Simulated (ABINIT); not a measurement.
Some values are withheld and marked by numbers in brackets.

```cif
data_snpbse3
_symmetry_space_group_name_H-M 'Pm-3m'
_symmetry_Int_Tables_number 221
_cell_length_a 5.1509
_cell_length_b 5.1509
_cell_length_c 5.1509
_cell_angle_alpha 90.000
_cell_angle_beta 90.000
_cell_angle_gamma 90.000
_cell_volume 136.66
loop_
_atom_site_label
_atom_site_type_symbol
_atom_site_symmetry_multiplicity
_atom_site_Wyckoff_symbol
_atom_site_fract_x
_atom_site_fract_y
_atom_site_fract_z
_atom_site_occupancy
Pb1 Pb 1 a 0.00000 0.00000 0.00000 1
Sn1 Sn 1 b 0.50000 0.50000 0.50000 1
Se1 Se 3 c 0.50000 0.50000 0.00000 1
_calc_subject 'SnPbSe3 (Pm-3m): zone-centre phonons'
_calc_method 'DFT LDA, scalar-relativistic, plane waves, HGH norm-conserving pseudopotentials'
_calc_program 'ABINIT 10.8.3'
_calc_settings_of_one_run 'cutoff 20 Ha, 4×4×4 k-mesh, nonlocal form Legendre, methfessel-paxton occupations, smearing width 0.01 Ha, q point (0, 0, 0), tolvrs 1.00e-10'
_calc_notes 'The structure was built from a prototype and need not be the compound’s stable phase. The program’s warnings: Pseudopotential file pspxc: 1, not equal TO input ixc: 7 
. These are harmonic frequencies at zero temperature: anharmonic shifts and linewidths and thermal expansion are left out. Spin-orbit coupling is left out, which can matter for the heavy elements here. The HGH files keep few electrons and have no core correction, which is cheap but rough for Pb and Sn. In a metal the frequencies hang on the k mesh and the smearing, most of all near Kohn anomalies.'
_calc_space_group_after_relaxation 'Pm-3m'
_calc_volume_per_atom '27.3 Å³'
_calc_highest_optical_zone_centre_mode_no_lo_to_term '[1]'
_calc_lowest_optical_zone_centre_mode '-107.7 cm⁻¹'
_calc_imaginary_optical_modes_at_the_zone_centre_no_q_mesh_in_this_session 'yes'
```

**Question.** What are the withheld values?

[1] highest optical zone-centre mode (no LO-TO term) (SnPbSe3): 229.2 cm⁻¹. At the LDA level the optical modes of SnPbSe3 (Pm-3m) at the zone centre run from 108i to 229 cm⁻¹, so the structure is a saddle point, with 9 modes beyond 10i cm⁻¹ there.

Wall times in the study that this comes from, which may hold more runs than are used here (ABINIT, LDA, SnPbSe3, 5 atoms, k-mesh 4×4×4), on shared hosts:

| run | cutoff | hardware | runs | wall time |
| --- | --- | --- | --- | --- |
| single point | 20 Ha | 4 MPI ranks of Arm Neoverse V1 | 2 | 8 to 10 s each |
| relax cell and atoms | 21 Ha | 4 MPI ranks of Arm Neoverse V1 | 1 | 47 s |
| relax cell and atoms | 26 Ha | 4 MPI ranks of Arm Neoverse V1 | 1 | 48 s |
| zone-centre linear response | 20 Ha | 4 MPI ranks of Arm Neoverse V1 | 1 | 68 s |
| zone-centre analysis | 20 Ha | 1 thread of Arm Neoverse V1 | 2 | 0.51 to 0.52 s each |

Each time is that of one step. Some steps read the files of earlier runs, which need not all be listed here.

[Host names and launcher messages were left out of these logs when they were recorded.]

[Logs are printed without paths, hosts, clocks, repeated set-up lines and the standing remarks that a program may print on its own settings, such as how far it seeks lower states.]

[Hosts, paths, dates, database ids (printed as entryN), source tags and the programs' standing remarks are cut or masked in the printed files.]
